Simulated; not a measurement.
## 2H-WTe2 monolayer in a perpendicular field

Wanted: the out-of-plane response of the 2H-WTe2 monolayer. A positive field points along +c.

Main program and level: unnamed code; plane-wave DFT, PBE-D3(BJ), built-in PAW.

Report form: the programs' logs are mostly left out.

### 1. The structure

The cell holds 3 atoms: 2 Te and 1 W. Cell: a = 3.550 Å, b = 3.550 Å, c = 38.984 Å, α = 90.0°, β = 90.0°, γ = 120.0°. Vacuum lies along c.

### 2. Relaxation

The starting cell is a guess, so the in-plane lattice and the atoms are relaxed first, with the slab cut off from its images along the normal.

Input file input.yaml:

```yaml
crystal:
  lattice:
    - [3.55, 0.0, 0.0]
    - [-1.775, 3.0743901834, 0.0]
    - [0.0, 0.0, 38.9836318417]
  atoms:
    - { symbol: Te, position: [0.3333333333, 0.6666666667, 0.4489063531] }
    - { symbol: W, position: [0.0, 0.0, 0.5] }
    - { symbol: Te, position: [0.3333333333, 0.6666666667, 0.5510936469] }
  periodic: [true, true, false]
kpoints:
  mp_grid: { grid: [12, 12, 1] }
hamiltonian:
  xc: pbe
  dispersion: d3bj
scf:
  occupations: { method: fermi_dirac, width: 0.05 }
  convergence: { dr2_threshold: 1.0e-09 }
relax:
  f_tol: 0.004
  max_steps: 90
  cell: {}
output:
  write_potential: true
  write_density: true
  volumetric_format: npy
```

Started as:

```
$ dft run input.yaml --threads 2 --pin off --max-ram 3072MiB --backend cpu --events-out ev --progress --plain --runs-dir out
```

Elapsed: 30 s, on 2 threads of Intel Xeon 6975P-C (Granite Rapids), shared host; peak memory 0.73 GiB; 57 s of CPU time.

Relaxation path:

| step | energy less that of the first step (eV) | largest force component (eV/Å) | volume (Å³) |
| --- | --- | --- | --- |
| 1 | 0.0000 | 2.0895 | 425.47 |
| 2 | -0.4194 | 0.2921 | 420.95 |
| 3 | -0.4275 | 0.0735 | 416.16 |
| 4 | -0.4279 | 0.0023 | 415.87 |
| 5* | -0.4276 | 0.0022 | 415.87 |

Relaxation steps marked * repeat the geometry before them on a plane-wave basis chosen anew for their cell, so energy and pressure can jump there.

Forces are held to the 12 operations that the run works with; a distortion that breaks them can't arise in this run.

| cell as run | before | after | change |
| --- | --- | --- | --- |
| a (Å) | 3.550 | 3.510 | -1.1 % |
| b (Å) | 3.550 | 3.510 | -1.1 % |

The atoms that moved most (Å, along periodic axes as changes of fractional coordinates times the final cell, across vacuum about the mean position):

| atom | dx | dy | dz | length |
| --- | --- | --- | --- | --- |
| Te1 | 0.000 | 0.000 | 0.168 | 0.168 |
| Te3 | 0.000 | 0.000 | -0.168 | 0.168 |

Final coordinates:

```xyz
3
Lattice="3.5097 0.0000 0.0000 -1.7548 3.0395 0.0000 0.0000 0.0000 38.9836" Properties=species:S:1:pos:R:3
Te    0.0000    2.0263   17.6677
W     0.0000    0.0000   19.4918
Te    0.0000    2.0263   21.3159
```

The lattice constant a goes from 3.550 to 3.510 Å.

### 3. Atoms held, field 0

A sawtooth potential applies the field, turning back in the middle of the vacuum. With the dipole correction the typed value is the field outside the slab. The induced dipole is small, so the SCF threshold is tight.

The cell differs from the one that the last finished run ended in (c 38.984 → 21.648 Å).

Input file input.yaml:

```yaml
crystal:
  lattice:
    - [3.5096991505, 0.0, 0.0]
    - [-1.7548495753, 3.039488624, 0.0]
    - [0.0, 0.0, 21.6482635871]
  atoms:
    - { symbol: Te, position: [0.3333333333, 0.6666666667, 0.4157377317] }
    - { symbol: W, position: [0.0, 0.0, 0.5] }
    - { symbol: Te, position: [0.3333333333, 0.6666666667, 0.5842622683] }
kpoints:
  mp_grid: { grid: [18, 18, 1] }
  band_path:
    path: [[0, 0, 0], [0.5, 0, 0], [0.33333333, 0.33333333, 0], [0, 0, 0]]
    npoints: 16
hamiltonian:
  xc: pbe
  dispersion: d3bj
scf:
  occupations: { method: fermi_dirac, width: 0.02585 }
  convergence: { dr2_threshold: 1.0e-10 }
efield:
  axis: 3
  dipole_correction: true
  ramp_position: 0.97
  ramp_width: 0.06
  amplitude: 0
output:
  dos: { projected: true, e_range: [-6, 5] }
  write_potential: true
  write_density: true
  volumetric_format: npy
  elf: true
```

It took 11 s on 2 threads; peak memory 0.65 GiB.

This step gave:

```yaml
gap_on_the_k_mesh: 1.199 eV
dipole_along_the_normal: 8.54e-7 e·Å
gap_along_the_path: 1.199 eV
smallest_direct_gap_along_the_path: 1.199 eV
ionisation_energy_upper_face: 4.643 eV
electron_affinity_upper_face: 3.444 eV
gap_the_smaller_of_path_and_mesh: 1.199 eV
```

Running mean over a fixed 2.7 Å (it still follows the layers) of the planar mean; the ramp of the sawtooth is left out. Electron's electrostatic potential energy less the Fermi level against z:

| z (Å) | electron's electrostatic potential energy less the Fermi level (eV) |
| --- | --- |
| 3.0 | 4.05 |
| 3.5 | 4.05 |
| 4.0 | 4.05 |
| 4.5 | 4.04 |
| 5.0 | 4.04 |
| 5.5 | 4.02 |
| 6.0 | 3.95 |
| 6.5 | 3.68 |
| 7.0 | 2.63 |
| 7.5 | 1.38 |
| 8.0 | 0.404 |
| 8.5 | -1.23 |
| 9.0 | -3.16 |
| 9.5 | -5.70 |
| 10.0 | -7.31 |
| 10.5 | -8.28 |
| 11.0 | -8.50 |
| 11.5 | -7.62 |
| 12.0 | -6.31 |
| 12.5 | -3.91 |
| 13.0 | -1.74 |
| 13.5 | -0.0363 |
| 14.0 | 1.13 |
| 14.5 | 2.20 |
| 15.0 | 3.48 |
| 15.5 | 3.90 |
| 16.0 | 4.01 |
| 16.5 | 4.04 |
| 17.0 | 4.04 |
| 17.5 | 4.05 |
| 18.0 | 4.05 |
| 18.5 | 4.05 |

The density of states has structure finer than the step of the table below, so its rows give means over 0.25 eV, whole bins alone (the curve runs from -6 to 2.6 eV). Peaks (eV: height): -4.240: 6.16, -4.180: 7.96, -2.440: 8.74, -1.950: 7.54, -1.230: 6.53, 1.250: 6.31, 1.440: 9.35.

Table of density of states by energy, zero at the Fermi level of the run, which the smearing sets inside the gap; means over each step:

energy (eV), density of states (states/eV a cell) and a bar:
```
    -5.75       1.82 ##########
    -5.50       2.16 ############
    -5.25       3.05 #################
    -5.00       0.96 #####
    -4.75       1.20 ######
    -4.50       2.43 #############
    -4.25       4.46 ########################
    -4.00       0.82 ####
    -3.75       2.57 ##############
    -3.50       2.48 #############
    -3.25       2.50 ##############
    -3.00       2.62 ##############
    -2.75       1.72 #########
    -2.50       4.11 ######################
    -2.25       3.64 ####################
    -2.00       3.88 #####################
    -1.75       2.49 ##############
    -1.50       2.14 ############
    -1.25       3.33 ##################
    -1.00       3.25 ##################
    -0.75       0.75 ####
    -0.50       0.01 
    -0.25       0.00 
     0.00       0.00 
     0.25       0.00 
     0.50       0.01 
     0.75       1.78 ##########
     1.00       3.60 ####################
     1.25       2.64 ##############
     1.50       5.52 ##############################
     1.75       4.27 #######################
     2.00       2.53 ##############
     2.25       1.63 #########
```

Projected DOS per atom over height of the atomic layer and energy from the Fermi level. Layers: Te W Te from below.

Ten even steps from '0' (0.00 states/eV) to '9' (2.78 states/eV), each cell a mean:
```
121
242
292
191
161
000
000
000
010
262
141
353
454
232
242
232
212
333
212
111
323
212
```
Columns: height of the atomic layer (Å) from 9 to 12.6; rows upwards: energy from the Fermi level (eV) from -5.96 to 2.59.

The electronic bands at the labelled points (eV, zero at the Fermi level of the run, which the smearing sets inside the gap):

| point | band 20 | band 21 | band 22 | band 23 | band 24 | band 25 | band 26 | band 27 |
| --- | --- | --- | --- | --- | --- | --- | --- | --- |
| Γ | -2.36 | -1.44 | -1.44 | -1.23 | 2.59 | 2.59 | 2.85 | 2.85 |
| halfway | -2.36 | -2.07 | -1.68 | -1.55 | 0.97 | 1.70 | 1.85 | 3.18 |
| M | -3.03 | -2.50 | -1.61 | -1.03 | 1.25 | 1.52 | 2.38 | 2.85 |
| halfway | -3.53 | -3.07 | -2.48 | -0.90 | 1.09 | 1.79 | 2.01 | 2.98 |
| K | -3.89 | -3.80 | -2.56 | -0.60 | 0.60 | 1.41 | 2.33 | 3.59 |
| halfway | -3.29 | -2.31 | -1.69 | -1.21 | 0.72 | 1.43 | 1.60 | 3.15 |
| Γ | -2.36 | -1.44 | -1.44 | -1.23 | 2.59 | 2.59 | 2.85 | 2.85 |

ELF in the ca plane at fractional y = 0.667, with atoms of Te within 0.2 Å of it. It is the smooth field of the valence electrons, not physical close to the nuclei.

Values, 5 rows by 16 columns, each cell a mean:
```
0.00 0.00 0.00 0.00 0.00 0.05 0.20 0.34 0.21 0.20 0.33 0.23 0.07 0.01 0.00 0.00
0.00 0.00 0.00 0.00 0.03 0.26 0.51 0.49 0.32 0.27 0.49 0.51 0.32 0.05 0.00 0.00
0.00 0.00 0.00 0.01 0.18 0.71 0.56 0.24 0.41 0.36 0.28 0.46 0.76 0.26 0.01 0.00
0.00 0.00 0.00 0.01 0.23 0.76 0.49 0.12 0.37 0.34 0.17 0.36 0.80 0.32 0.02 0.00
0.00 0.00 0.00 0.00 0.07 0.48 0.63 0.48 0.40 0.34 0.49 0.59 0.56 0.12 0.00 0.00
```
Columns run along c (16.0 Å, from fractional 0.09 to 0.83 of the cell), rows up along a (3.5 Å). Atoms in or near the plane, at fractional coordinates: Te at (0.42, 0.33), Te at (0.58, 0.33).

Valence density in the ca plane at fractional y = 0.667, with atoms of Te within 0.2 Å of it. It is the smooth field of the valence electrons, not physical close to the nuclei.

Ten steps, logarithmic in the rise over the least value, from '0' (0 e/Å³) to '9' (14 e/Å³), each cell a mean:
```
00000000000000000011222233222211000000000000
00000000000000000011112233221111000000000000
00000000000000000112222222222221100000000000
00000000000000001234432222233443210000000000
00000000000000002358863211236885320000000000
00000000000000012479974211247997421000000000
00000000000000012479974211247997321000000000
00000000000000001246643222234664210000000000
00000000000000000123332222223332100000000000
```
Columns run along c (16.0 Å, from fractional 0.09 to 0.83 of the cell), rows up along a (3.5 Å). Atoms in or near the plane, at fractional coordinates: Te at (0.42, 0.33), Te at (0.58, 0.33).

Electrostatic potential energy in the ca plane at fractional y = 0.667, with atoms of Te within 0.2 Å of it. With pseudopotentials it is smooth inside the atoms' cores, unlike the true potential.

Values in eV, 5 rows by 16 columns, each cell a mean:
```
  6   6   6   6   6   5   3   2  -5  -7   2   3   5   6   6   6
  6   6   6   6   6   5   0  -5  -3  -3  -4  -2   5   6   6   6
  6   6   6   6   6   4  -7   0  -4  -1  -3  -6   3   6   6   6
  6   6   6   6   6   4  -4  10  -5  -2   4  -1   3   6   6   6
  6   6   6   6   6   5  -5 -10  -2  -2 -10  -7   4   6   6   6
```
Columns run along c (16.0 Å, from fractional 0.09 to 0.83 of the cell; values clipped at the 3rd and 97th percentile), rows up along a (3.5 Å). Atoms in or near the plane, at fractional coordinates: Te at (0.42, 0.33), Te at (0.58, 0.33).

The gap is 1.20 eV, with the valence edge 4.64 eV and the conduction edge 3.44 eV under the upper vacuum level. Spin-orbit coupling, left out in this run, matters for the bands of elements this heavy.

### 4. Single point, field 0.1 V/Å

input.yaml: that of step 3 with these lines changed.

```diff
@@ -25,5 +25,4 @@
   ramp_width: 0.06
-  amplitude: 0
+  amplitude: 0.1
 output:
-  dos: { projected: true, e_range: [-6, 5] }
   write_potential: true
@@ -31,2 +30 @@
   volumetric_format: npy
-  elf: true
```

Wall time 11 s (2 threads); peak memory 0.63 GiB.

The dipole is 0.0373 e·Å, and the gap 1.199 eV.

### 5. Single point, field -0.1 V/Å

input.yaml: that of step 4 with these lines changed.

```diff
@@ -25,3 +25,3 @@
   ramp_width: 0.06
-  amplitude: 0.1
+  amplitude: -0.1
 output:
```

Wall time 10 s (2 threads); peak memory 0.63 GiB.

The dipole is -0.0373 e·Å, and the gap 1.199 eV.

### 6. Response, atoms held

This step: plane-wave DFT, PBE-D3(BJ), built-in PAW; response to a field along the normal, atoms held.

The dipoles give the slope, and the difference of two potentials shows where the field is screened.

Numbers from this step:

- equivalent conductor thickness p/(ε₀AE): 6.332 Å
- distance between the outer atoms: 3.648 Å

Dipole of the cell against applied field:

| applied field (V/Å) | dipole of the cell (e·Å) |
| --- | --- |
| -0.1000 | -0.0373 |
| 0.0000 | 8.5e-7 |
| 0.1000 | 0.0373 |

Local field over the applied field, running mean. From the potentials at -0.1 and 0.1 V/Å; running mean over 2.5 Å. The local field over applied field by z:

| z (Å) | local field over applied field |
| --- | --- |
| 4.5 | 0.996 |
| 5.0 | 0.990 |
| 5.5 | 0.974 |
| 6.0 | 0.934 |
| 6.5 | 0.851 |
| 7.0 | 0.712 |
| 7.5 | 0.544 |
| 8.0 | 0.371 |
| 8.5 | 0.213 |
| 9.0 | 0.101 |
| 9.5 | 0.0532 |
| 10.0 | 0.0397 |
| 10.5 | 0.0344 |
| 11.0 | 0.0333 |
| 11.5 | 0.0378 |
| 12.0 | 0.0474 |
| 12.5 | 0.0810 |
| 13.0 | 0.174 |
| 13.5 | 0.322 |
| 14.0 | 0.493 |
| 14.5 | 0.663 |
| 15.0 | 0.815 |
| 15.5 | 0.915 |
| 16.0 | 0.965 |
| 16.5 | 0.987 |
| 17.0 | 0.995 |
| 17.5 | 0.998 |

Electrons, planar mean, per unit field. The induced electron density by z:

| z (Å) | induced electron density (e/Å³ per V/Å) |
| --- | --- |
| 4.5 | 1.6e-5 |
| 5.0 | 4.6e-5 |
| 5.5 | 1.3e-4 |
| 6.0 | 3.3e-4 |
| 6.5 | 8.0e-4 |
| 7.0 | 0.00180 |
| 7.5 | 0.00315 |
| 8.0 | 0.00292 |
| 8.5 | 8.6e-4 |
| 9.0 | 6.9e-4 |
| 9.5 | 3.3e-4 |
| 10.0 | -4.8e-4 |
| 10.5 | -3.0e-4 |
| 11.0 | 1.9e-4 |
| 11.5 | 5.6e-4 |
| 12.0 | -2.1e-4 |
| 12.5 | -5.0e-4 |
| 13.0 | -7.8e-4 |
| 13.5 | -0.00225 |
| 14.0 | -0.00339 |
| 14.5 | -0.00220 |
| 15.0 | -0.00103 |
| 15.5 | -4.3e-4 |
| 16.0 | -1.7e-4 |
| 16.5 | -6.3e-5 |
| 17.0 | -2.2e-5 |
| 17.5 | -7.6e-6 |

The smaller of the gaps on the path and on the k-mesh, counted as 0 under 0.03 eV. The gap stays at 1.20 eV for applied field from -0.1 to 0.1 V/Å.

By hand: between -0.1 and 0.1 V/Å the dipole changes by 0.07465 e·Å, a slope of 0.3733 e·Å²/V. A perfect conductor of thickness t has p = ε₀AEt, so t = 180.95 × 0.3733 / 10.668 = 6.33 Å (e/ε₀ = 180.95 V·Å, A in Å²).

The induced dipole is that of a conductor 6.33 Å thick.

### 7. What came out

| Item | Value |
| --- | --- |
| gap without field | 1.20 eV |
| ionisation energy, upper face | 4.64 eV |
| electron affinity, upper face | 3.44 eV |
| equivalent conductor thickness, atoms held | 6.33 Å |

What this shows: The induced dipole equals that of a perfect conductor 6.33 Å thick, while the outer atoms lie 3.65 Å apart; an out-of-plane ε follows only once a thickness t is chosen, by 1 − 1/ε = 6.33 Å / t. The gap stays within 0.01 eV of 1.20 eV over the fields run, up to 0.1 V/Å in size. Semilocal functionals give gaps that are too small, and excitons are not included. Spin-orbit coupling is left out, which matters for the bands of elements this heavy.

[Logs are printed without paths, hosts, clocks, repeated set-up lines and the standing remarks that a program may print on its own settings, such as how far it seeks lower states.]

[Hosts, paths, dates, database ids (printed as entryN), source tags and the programs' standing remarks are cut or masked in the printed files.]

[Maps of the electrostatic potential energy from the program leave out the sawtooth potential of an applied field or a dipole correction, so their vacuum need not be flat; planar profiles and work functions include it.]

[The density of states shown here was stored with 400 of the rows of the run's finer table, so its peaks can read low, often by over a quarter, or be missed, and its means over a window can be off by a tenth or more.]
